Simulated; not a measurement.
# CH3 on Au(100), bridge start, 2x2 cell: photoemission fingerprints, part 3 of 4

Aim: how the adsorbate changes the work function, the valence spectrum and the core levels in CH3 on Au(100), bridge start, 2x2 cell. Spin–orbit coupling is left out of the bands throughout.

DFT, PBE, plane-wave PAW, scalar-relativistic; PAW set soft_1.

So far, work function, upper face (eV): step 2 (the clean face) 5.05; step 3 (relaxing the atoms) 4.70.

## (4) Bands by layer (continued)

Shapes are the site's partial DOS without matrix elements, which overweights lines from ligand s bands. The intensity by emission energy less the core level's binding energy, zero at the Fermi level; read off at these points; values in % of the unpolarised maximum:

| emission energy less the core level's binding energy (eV) | C K | C K, E along x | C K, E along y | C K, E along z | Au L-beta5 |
| --- | --- | --- | --- | --- | --- |
| -14.00 | 0.0637 | 0.0719 | 0.0718 | 0.0475 | 8.38 |
| -13.50 | 0.0744 | 0.0810 | 0.0809 | 0.0613 | 9.23 |
| -13.00 | 0.0946 | 0.0920 | 0.0918 | 0.100 | 10.2 |
| -12.50 | 0.178 | 0.106 | 0.105 | 0.324 | 11.4 |
| -12.00 | 0.236 | 0.122 | 0.121 | 0.463 | 12.7 |
| -11.50 | 0.144 | 0.142 | 0.142 | 0.147 | 14.3 |
| -11.00 | 0.147 | 0.169 | 0.168 | 0.104 | 16.1 |
| -10.50 | 0.170 | 0.203 | 0.203 | 0.105 | 18.4 |
| -10.00 | 0.206 | 0.250 | 0.249 | 0.118 | 21.1 |
| -9.50 | 0.257 | 0.315 | 0.314 | 0.142 | 24.3 |
| -9.00 | 0.336 | 0.409 | 0.408 | 0.192 | 28.3 |
| -8.50 | 0.462 | 0.554 | 0.552 | 0.280 | 33.2 |
| -8.00 | 0.670 | 0.794 | 0.791 | 0.423 | 39.0 |
| -7.50 | 1.08 | 1.24 | 1.24 | 0.754 | 46.0 |
| -7.00 | 1.88 | 2.25 | 2.24 | 1.16 | 54.0 |
| -6.50 | 4.40 | 5.49 | 5.45 | 2.27 | 62.8 |
| -6.00 | 20.9 | 28.5 | 28.2 | 5.95 | 72.0 |
| -5.50 | 97.7 | 140 | 140 | 13.0 | 80.8 |
| -5.42 | 97.9 | 140 | 140 | 13.5 | 82.2 |
| -5.00 | 39.6 | 47.6 | 48.2 | 23.0 | 88.7 |
| -4.62 | 28.3 | 21.6 | 21.9 | 41.6 | 93.5 |
| -4.50 | 25.1 | 18.0 | 18.2 | 39.1 | 94.8 |
| -4.00 | 14.4 | 9.58 | 9.63 | 23.8 | 98.7 |
| -3.50 | 13.6 | 8.70 | 8.71 | 23.3 | 100.0 |
| -3.00 | 12.6 | 8.22 | 8.31 | 21.4 | 98.3 |
| -2.50 | 9.63 | 7.61 | 7.61 | 13.7 | 93.7 |
| -2.00 | 5.18 | 2.65 | 2.60 | 10.3 | 86.6 |
| -1.50 | 5.58 | 0.912 | 0.888 | 14.9 | 77.6 |
| -1.00 | 7.45 | 0.549 | 0.544 | 21.2 | 67.8 |
| -0.50 | 9.74 | 0.385 | 0.380 | 28.4 | 58.2 |
| -0.22 | 11.1 | 0.316 | 0.305 | 32.1 | 53.2 |
| 0.00 | 7.43 | 0.259 | 0.254 | 20.4 | 49.4 |
| 0.50 | 0.496 | 0.184 | 0.184 | 1.07 | 41.8 |
| 1.00 | 0.253 | 0.152 | 0.152 | 0.447 | 35.4 |

Sums over each group's atoms; left-over states aren't shared out by site. Site centres, by row:

| group | element | shell | occupied states | centre of occupied part (eV) | centre up to the window's top (eV) |
| --- | --- | --- | --- | --- | --- |
| adsorbate | H | 1s | 2.376 | -7.229 | -5.118 |
| adsorbate | C | 2s | 1.125 | -11.92 | -8.954 |
| adsorbate | C | 2p | 3.555 | -4.44 | -3.47 |
| layer 1 | Au | 6s | 4.473 | -4.032 | -1.564 |
| layer 1 | Au | 5d | 38.96 | -3.423 | -3.31 |
| layer 2 | Au | 6s | 4.243 | -5.157 | -1.926 |
| layer 2 | Au | 5d | 39 | -3.849 | -3.732 |
| layer 3 | Au | 6s | 4.245 | -5.19 | -1.911 |
| layer 3 | Au | 5d | 38.99 | -3.859 | -3.739 |
| other layers | Au | 6s | 8.785 | -4.436 | -1.694 |
| other layers | Au | 5d | 78.15 | -3.549 | -3.447 |

Shapes are the site's partial DOS without matrix elements, which overweights lines from ligand s bands. Emission peaks, by row:

| line | energy (eV) | height (%) |
| --- | --- | --- |
| C K | -5.45 | 100 |
| C K | -3.35 | 13.99 |
| C K | -0.2 | 11.12 |
| C K, E along x | -5.45 | 143.5 |
| C K, E along x | -2.75 | 9.035 |
| C K, E along y | -5.45 | 143.1 |
| C K, E along y | -2.75 | 9.12 |
| C K, E along z | -4.6 | 41.69 |
| C K, E along z | -3.3 | 25.75 |
| C K, E along z | -0.25 | 32.24 |
| Au L-beta5 | -3.55 | 100 |

Recipe: projected DOS times atomic cross section and asymmetry factor (linear light, 0° from the polarisation), occupied states only, Fermi edge at 77 K, a Lorentzian width of 0.1 eV growing by 0.03 eV per eV of binding energy, and a resolution of 0.45 eV. Each atom is damped by exp[−depth/(λ cos θ)], θ = 0° from the normal, λ from the universal curve. Curves are cut 10 eV under the photon energy, above any shell that the free atom's threshold puts out of reach, or at the lower edge of the window: 11.2 eV at 21.2 eV, 14.2 eV at 40.8 eV, 14.2 eV at 400 eV, 14.2 eV at 1486.7 eV and 14.2 eV at 9251.7 eV. A star in tables and legends marks shells that hold the states left over by the projection (1.2 % of the filled ones), a stand-in for orbitals that the files don't project on. Matrix elements of the solid and inelastic losses aren't modelled, nor non-dipole terms, which matter above 3 keV.

Share of each shell in the spectrum's area (%), by photon energy:

| shell | 21.2 eV | 40.8 eV | 400 eV | 1486.7 eV | 9251.7 eV |
| --- | --- | --- | --- | --- | --- |
| H 1s | 2.9 | 0.7 | 0.1 | 0.0 | 0.0 |
| C 2s | 0.0 | 0.6 | 2.3 | 0.1 | 0.0 |
| C 2p | 7.1 | 2.6 | 0.5 | 0.0 | 0.0 |
| Au 6s | 0.5 | 0.0 | 4.6 | 1.5 | 6.2 |
| Au 5d | 89.2 | 96.0 | 92.4 | 98.3 | 93.6 |

Cross sections used, in Mb an electron:

| shell | 21.2 eV | 40.8 eV | 400 eV | 1486.7 eV | 9251.7 eV |
| --- | --- | --- | --- | --- | --- |
| H 1s | 1.9 | 0.29 | 2.4e-4 | 3.0e-6 | 6.0e-9 |
| C 2s | 0.58 | 0.56 | 0.0095 | 3.1e-4 | 1.3e-6 |
| C 2p | 2.7 | 0.84 | 0.0010 | 9.8e-6 | 6.5e-9 |
| Au 6s | 0.081 | 0.013 | 0.0019 | 2.8e-4 | 1.1e-5 |
| Au 5d | 3.0 | 3.4 | 0.0099 | 0.0024 | 2.6e-5 |

Regions along c: top from 14.7 to 22.5 Å, middle from 10.5 to 14.7 Å, bottom from 3.5 to 10.4 Å.

The largest force component on a free atom is 0.025 eV/Å, so the atoms are at rest for these settings too. At the Fermi level the DOS is 7.52 states/eV a cell.

## (5) Before relaxation

The unrelaxed cell shows how much of the result comes from relaxation.

The input, input.yaml:

```yaml
crystal:
  lattice:
    - [5.8831284195, 0.0, 0.0]
    - [0.0, 5.8831284195, 0.0]
    - [0.0, 0.0, 25.23]
  atoms:
    - { symbol: H, position: [0.427672466, 0.0, 0.702734839] }
    - { symbol: H, position: [0.16564753, 0.151280057, 0.702734839] }
    - { symbol: H, position: [0.165249001, 0.848719943, 0.702734839] }
    - { symbol: C, position: [0.25196619, 0.0, 0.688466112] }
    - { symbol: Au, position: [0.0, 0.0, 0.627031312] }
    - { symbol: Au, position: [0.5, 0.0, 0.627031312] }
    - { symbol: Au, position: [0.0, 0.5, 0.627031312] }
    - { symbol: Au, position: [0.5, 0.5, 0.627031312] }
    - { symbol: Au, position: [0.25, 0.25, 0.544589774] }
    - { symbol: Au, position: [0.75, 0.25, 0.544589774] }
    - { symbol: Au, position: [0.25, 0.75, 0.544589774] }
    - { symbol: Au, position: [0.75, 0.75, 0.544589774] }
    - { symbol: Au, position: [0.0, 0.0, 0.462148236] }
    - { symbol: Au, position: [0.5, 0.0, 0.462148236] }
    - { symbol: Au, position: [0.0, 0.5, 0.462148236] }
    - { symbol: Au, position: [0.5, 0.5, 0.462148236] }
    - { symbol: Au, position: [0.25, 0.25, 0.379706698] }
    - { symbol: Au, position: [0.75, 0.25, 0.379706698] }
    - { symbol: Au, position: [0.25, 0.75, 0.379706698] }
    - { symbol: Au, position: [0.75, 0.75, 0.379706698] }
    - { symbol: Au, position: [0.0, 0.0, 0.297265161] }
    - { symbol: Au, position: [0.5, 0.0, 0.297265161] }
    - { symbol: Au, position: [0.0, 0.5, 0.297265161] }
    - { symbol: Au, position: [0.5, 0.5, 0.297265161] }
kpoints:
  mp_grid: { grid: [6, 6, 1] }
scf:
  occupations: { method: fermi_dirac, width: 0.05 }
  n_extra_bands: 25
hamiltonian:
  xc: pbe
  pseudopotentials: { kind: paw, paw: { folder: soft_1 } }
output:
  forces: true
  write_potential: true
  volumetric_format: []
  dos:
    projected:
      site_lists:
        adsorbate: [0, 1, 2, 3]
        layer_1: [4, 5, 6, 7]
        layer_2: [8, 9, 10, 11]
        layer_3: [12, 13, 14, 15]
        other_layers: [16, 17, 18, 19, 20, 21, 22, 23]
    de: 0.05
    e_range: [-30, 12]
    method: { smearing: { sigma: 0.15, scheme: gaussian } }
  eigenstates:
    kpoints:
      - [0.0, 0.0, 0.0]
      - [-0.07142857, -0.07142857, 0.0]
      - [-0.14285714, -0.14285714, 0.0]
      - [-0.21428571, -0.21428571, 0.0]
      - [-0.28571429, -0.28571429, 0.0]
      - [-0.35714286, -0.35714286, 0.0]
      # [... 24 more points ...]
      - [0.0, -0.2, 0.0]
      - [0.0, -0.1, 0.0]
    e_range: [-8.0, 4.0]
    unfold:
      supercell_matrix: [[2, 0, 0], [0, 2, 0], [0, 0, 1]]
      layers:
        axis: 3
        edges: [0.138724, 0.414188, 0.414288, 0.585709, 0.585809, 0.861274]
efield:
  axis: 3
  dipole_correction: true
```

Launch:

```sh
> dft run input.yaml --threads 8 --pin off --max-ram 40960MiB --backend cuda --events-out ev --progress --plain --runs-dir out
```

Numbers of over 12 decimals in the logs are rounded to 6 here.

Log:

```text
[...]
Crystal: 24 atoms, lattice volume = 873.241 Å³
Basis set: ecut = 420 eV, 17009 PW (Γ), exchange–correlation on 80×80×360 points (8 copies of the dense FFT grid, shifted against one another)
Bands: 219, of which v1, the nominal top of the filled ones, is band 194 counted from 1 (193 counted from 0)
Symmetry: 1 space group operations
[...]
k-points: 20 of 36 (time reversal used)
[...]
SCF iter   1: F=—  HF=-263326.497360 eV  |F-HF|=—  |Δ(HF+E_count)|=         —  Δρ=5.09e-2  dr2=3.29e1  ethr=3.10e-3  p=0.000 e·Å  D=6.56e-6 V/Å  ΔV_dip=-0.00 eV  dr2_dipole=1.79e-1  V_vac-E_F(+/−)=4.31/4.31 eV  ⟨swp⟩=6.0  Hψ=16260  notcnv=0  defer=131
[...]
SCF iter   6: F=—  HF=-263318.216557 eV  |F-HF|=—  |Δ(HF+E_count)|=   5.30e-3  Δρ=1.86e-4  dr2=5.85e-4  ethr=1.56e-6  p=0.186 e·Å  D=3.85e-2 V/Å  ΔV_dip=-0.97 eV  dr2_dipole=1.69e-4  V_vac-E_F(+/−)=4.12/5.09 eV  ⟨swp⟩=2.5  Hψ=6508  notcnv=0  defer=278
[...]
SCF 1 converged in 10 iterations: F = -263318.211895 eV  dr2 = 2.45e-8
[...]
SCF converged after 10 iterations
[...]
```

Wall time 7.9 s (1 × NVIDIA GB200 with 8 threads of Arm Neoverse V2, shared host); peak memory 4.5 GiB.

This step gave:

```yaml
free_energy: -263318.2119 eV
energy_at_zero_smearing: -263318.1800 eV
smearing_term_ts: 0.06384 eV
fermi_energy: 5.351 eV
share_of_occupied_states_in_no_projected_shell: 0.0122 of the occupied states in the window
dos_at_the_fermi_level: 7.468 states/eV/cell
work_function_upper_face: 4.127 eV
work_function_lower_face: 5.087 eV
```

A(k,E), total over k along the path and E. Zero: Fermi level.

Ten even steps from '_' (0.1 eV⁻¹) to '@' (10.8 eV⁻¹), each cell a mean:
```
____..::____________..______________..____....________..______..__..__
__....________________..__________________..........____..::..__::____
......________________________________________............____::____..
....______________________..__..____________..__________....::__..::..
____________________________________________....______......__::..____
____..________________________________________..____..::..::::________
________________..________..____________..____..::::----::____________
____________..____..__________________..________==--::________________
..________..__..____________________..________::..__________________..
++==::....__..__....__..............______..::..______________..::==++
##%%%%**==--::----::--==++######++====++++++++==========++++****%%####
====**%%@@##==----++**++++**********++==++++++++++============##**====
------==**%%@@##**++**####************++==++------==--------**==------
::::::::::::++##%%****++++++++++++++++**++++++==--======++**==::::::::
____....::--::--++**##**++==--==++**##%%@@%%##******++++++++--..______
::::::----==**==--------============++++++++##%%@@%%##**++--::::::::::
::::------==++##%%++--::::::::::::::::::::::......::==========----::::
==++++++++****==--====--::......::::--::::::::::::....::--====++++====
++++++++==::..::....::--============----::::::::::::::--==++++**++++++
::::..______........__..::::::::::....__..::----------..________..::::
________________......______________........__________________________
__________________..__....______....__..______________________________
```
Columns: k along the path (Å⁻¹) from 0 to 3.65; rows upwards: E (eV) from -7.7 to 3.39.

Peaks of A(k,E) at the labelled points: for each region the eleven nearest the zero at most, each over 6 % of that point's highest, less those above the energy where the solved bands run out; weight and spread sum the levels within three half widths or 0.3 eV, so near peaks share levels. Peaks of the spectral function, the first 40 of 129 rows:

| point | weight on | E (eV) | A (1/eV) | weight near the peak | rms spread of levels (eV) |
| --- | --- | --- | --- | --- | --- |
| M | total | -4.44 | 5.062 | 1.806 | 0.091 |
| M | total | -3.76 | 1.608 | 0.323 | 0.055 |
| M | total | -3.26 | 5.799 | 1.675 | 0.062 |
| M | total | -2.96 | 3.213 | 2.05 | 0.2 |
| M | total | -2.64 | 6.135 | 2.252 | 0.126 |
| M | total | -2.08 | 12.04 | 4.499 | 0.096 |
| M | total | -1.6 | 13.47 | 4.12 | 0.083 |
| M | total | -1.16 | 4.923 | 1.178 | 0.047 |
| M | total | 1.92 | 6.949 | 1.762 | 0.029 |
| M | total | 3.1 | 1.911 | 0.433 | 0 |
| M | top | -3.26 | 1.588 | 0.48 | 0.071 |
| M | top | -2.96 | 1.034 | 0.536 | 0.165 |
| M | top | -2.64 | 0.808 | 0.375 | 0.156 |
| M | top | -2.4 | 0.999 | 0.628 | 0.181 |
| M | top | -2.06 | 1.687 | 0.836 | 0.132 |
| M | top | -1.5 | 3.613 | 0.915 | 0.034 |
| M | top | -1.04 | 0.528 | 0.099 | 0.001 |
| M | top | 0.88 | 0.307 | 0.072 | 0 |
| M | top | 1.92 | 1.283 | 0.332 | 0.054 |
| M | top | 2.78 | 0.339 | 0.069 | 0 |
| M | top | 3.1 | 0.631 | 0.144 | 0 |
| M | middle | -5.8 | 2.507 | 1.793 | 0.145 |
| M | middle | -5.4 | 2.235 | 0.65 | 0.062 |
| M | middle | -5.08 | 1.033 | 0.531 | 0.176 |
| M | middle | -4.44 | 1.715 | 0.612 | 0.091 |
| M | middle | -3.76 | 0.691 | 0.142 | 0.035 |
| M | middle | -3.26 | 1.789 | 0.493 | 0.059 |
| M | middle | -2.66 | 2.817 | 1.141 | 0.136 |
| M | middle | -2.08 | 5.081 | 1.666 | 0.076 |
| M | middle | -1.62 | 8.228 | 2.058 | 0.041 |
| M | middle | 1.92 | 3.511 | 0.888 | 0.018 |
| M | bottom | -5.08 | 2.579 | 1.265 | 0.153 |
| M | bottom | -4.46 | 1.798 | 0.626 | 0.092 |
| M | bottom | -3.76 | 0.609 | 0.113 | 0.03 |
| M | bottom | -3.26 | 2.42 | 0.701 | 0.057 |
| M | bottom | -2.64 | 2.527 | 0.894 | 0.121 |
| M | bottom | -2.1 | 5.318 | 1.996 | 0.09 |
| M | bottom | -1.6 | 4.329 | 1.018 | 0.042 |
| M | bottom | -1.16 | 4.202 | 1.017 | 0.017 |
| M | bottom | 1.92 | 2.152 | 0.541 | 0.02 |

The planar mean, electrostatic potential oscillates, so the rows of the table below give means over windows of 2.1 Å about each position, cut where the curve ends. Its maxima inside the range that stand out by 2 % of the span (Å: eV): 1.7: 5.09, 8.6: -0.799, 10.7: -0.991, 12.8: -1.08, 14.7: -1.11, 17.1: 0.866. Its minima: 7.6: -12.6, 9.5: -13.1, 11.6: -13.1, 13.7: -13.1, 15.8: -13.0, 17.5: 0.229.

From the Fermi level. Planar mean, electrostatic potential against z; means over each step:

z (Å), planar mean, electrostatic potential (eV) and a bar from the least value:
```
     1.05        4.9 ##############################
     3.15        5.1 ##############################
     5.25        4.8 #############################
     7.35       -6.6 ##
     9.45       -7.5 
    11.55       -7.6 
    13.65       -7.6 
    15.75       -7.4 #
    17.85        1.9 ######################
    19.95        4.1 ############################
    22.05        4.1 ############################
    24.15        4.2 ############################
```

The two runs compared:

| quantity | this run | base run | difference |
| --- | --- | --- | --- |
| work function, upper face (eV) | 4.1274 | 4.6965 | -0.569 |
| work function, lower face (eV) | 5.0872 | 5.1398 | -0.0526 |
| DOS at the Fermi level (states/eV/cell) | 7.468 | 7.5176 | -0.0496 |

The two runs differ clearly in the work function, upper face: 4.13 eV against 4.70 eV.

## (6) Z+1 stand-in on atom 6

System of this step: HgH3Au19C. The cell holds 24 atoms: 3 H, 1 C, 19 Au and 1 Hg. Its edges and angles: a = 5.883 Å, b = 5.883 Å, c = 25.230 Å, α = 90.0°, β = 90.0°, γ = 90.0°. It derives from Au. Regions: ad, 4 atoms (3 H and 1 C); L1, 4 atoms (3 Au and 1 Hg); L2, 4 atoms (4 Au); L3, 4 atoms (4 Au); rest, 8 atoms (8 Au). Vacuum lies along c.

An atom with a screened core hole acts much like the next element, so total energies with that element on different sites give core-level shifts.

The input, input.yaml:

```yaml
crystal:
  lattice:
    - [5.8831284195, 0.0, 0.0]
    - [0.0, 5.8831284195, 0.0]
    - [0.0, 0.0, 25.23]
  atoms:
    - { symbol: H, position: [0.170708131, -2.79688e-05, 0.7340367617] }
    - { symbol: H, position: [-0.0951782373, 0.15335214, 0.7329873586] }
    - { symbol: H, position: [-0.095219788, 0.8466640664, 0.7329863546] }
    - { symbol: C, position: [-0.005541711, -3.2401e-06, 0.7201294181] }
    - { symbol: Au, position: [0.0009679761, 6.94e-07, 0.6366376114] }
    - { symbol: Hg, position: [0.5007077578, 7.78e-08, 0.6241169003] }
    - { symbol: Au, position: [0.0006584799, 0.5000004007, 0.6241361737] }
    - { symbol: Au, position: [0.5004513487, 0.4999999766, 0.6233276621] }
    - { symbol: Au, position: [0.2465111014, 0.246443751, 0.5446225664] }
    - { symbol: Au, position: [0.7538940195, 0.2466345453, 0.5445929761] }
    - { symbol: Au, position: [0.2465112595, 0.7535562154, 0.5446225163] }
    - { symbol: Au, position: [0.7538937376, 0.7533653211, 0.5445929125] }
    - { symbol: Au, position: [0.0, 0.0, 0.462148236] }
    - { symbol: Au, position: [0.5, 0.0, 0.462148236] }
    - { symbol: Au, position: [0.0, 0.5, 0.462148236] }
    - { symbol: Au, position: [0.5, 0.5, 0.462148236] }
    - { symbol: Au, position: [0.25, 0.25, 0.379706698] }
    - { symbol: Au, position: [0.75, 0.25, 0.379706698] }
    - { symbol: Au, position: [0.25, 0.75, 0.379706698] }
    - { symbol: Au, position: [0.75, 0.75, 0.379706698] }
    - { symbol: Au, position: [0.0, 0.0, 0.297265161] }
    - { symbol: Au, position: [0.5, 0.0, 0.297265161] }
    - { symbol: Au, position: [0.0, 0.5, 0.297265161] }
    - { symbol: Au, position: [0.5, 0.5, 0.297265161] }
kpoints:
  mp_grid: { grid: [6, 6, 1] }
scf:
  occupations: { method: fermi_dirac, width: 0.05 }
  n_extra_bands: 20
hamiltonian:
  xc: pbe
  pseudopotentials: { kind: paw, paw: { folder: soft_1 } }
output:
  forces: true
  write_potential: true
  volumetric_format: []
efield:
  axis: 3
  dipole_correction: true
```

Log:

```text
[...]
Crystal: 24 atoms, lattice volume = 873.241 Å³
Basis set: ecut = 420 eV, 17009 PW (Γ), exchange–correlation on 80×80×360 points (8 copies of the dense FFT grid, shifted against one another)
Bands: 214, of which v1, the nominal top of the filled ones, is band 194 counted from 1 (193 counted from 0)
Symmetry: 1 space group operations
[...]
k-points: 20 of 36 (time reversal used)
[...]
SCF iter   1: F=—  HF=-263992.257803 eV  |F-HF|=—  |Δ(HF+E_count)|=         —  Δρ=5.00e-2  dr2=3.28e1  ethr=3.10e-3  p=0.000 e·Å  D=2.33e-7 V/Å  ΔV_dip=-0.00 eV  dr2_dipole=1.39e-1  V_vac-E_F(+/−)=4.26/4.26 eV  ⟨swp⟩=6.2  Hψ=16363  notcnv=0  defer=23
[...]
SCF iter   4: F=—  HF=-263983.724621 eV  |F-HF|=—  |Δ(HF+E_count)|=   1.33e-1  Δρ=2.08e-3  dr2=6.19e-2  ethr=1.84e-4  p=0.060 e·Å  D=1.25e-2 V/Å  ΔV_dip=-0.32 eV  dr2_dipole=1.30e-2  V_vac-E_F(+/−)=4.75/5.06 eV  ⟨swp⟩=2.5  Hψ=7216  notcnv=0  defer=185
[...]
SCF 1 converged in 10 iterations: F = -263983.714502 eV  dr2 = 5.22e-8
[...]
SCF converged after 10 iterations
[...]
```

Elapsed: 4.7 s, on 1 × NVIDIA GB200 with 8 threads; peak memory 1.7 GiB.

This step gave:

* free energy: -263983.7145 eV
* energy at zero smearing: -263983.6888 eV
* smearing term TS: 0.05147 eV
* Fermi energy: 5.221 eV

(Part 3 of 4 ends here.)

[Logs are printed without paths, hosts, clocks, repeated set-up lines and the standing remarks that a program may print on its own settings, such as how far it seeks lower states.]

[Hosts, paths, dates, database ids (printed as entryN), source tags and the programs' standing remarks are cut or masked in the printed files.]

[Maps of the electrostatic potential energy from the program leave out the sawtooth potential of an applied field or a dipole correction, so their vacuum need not be flat; work functions include it.]
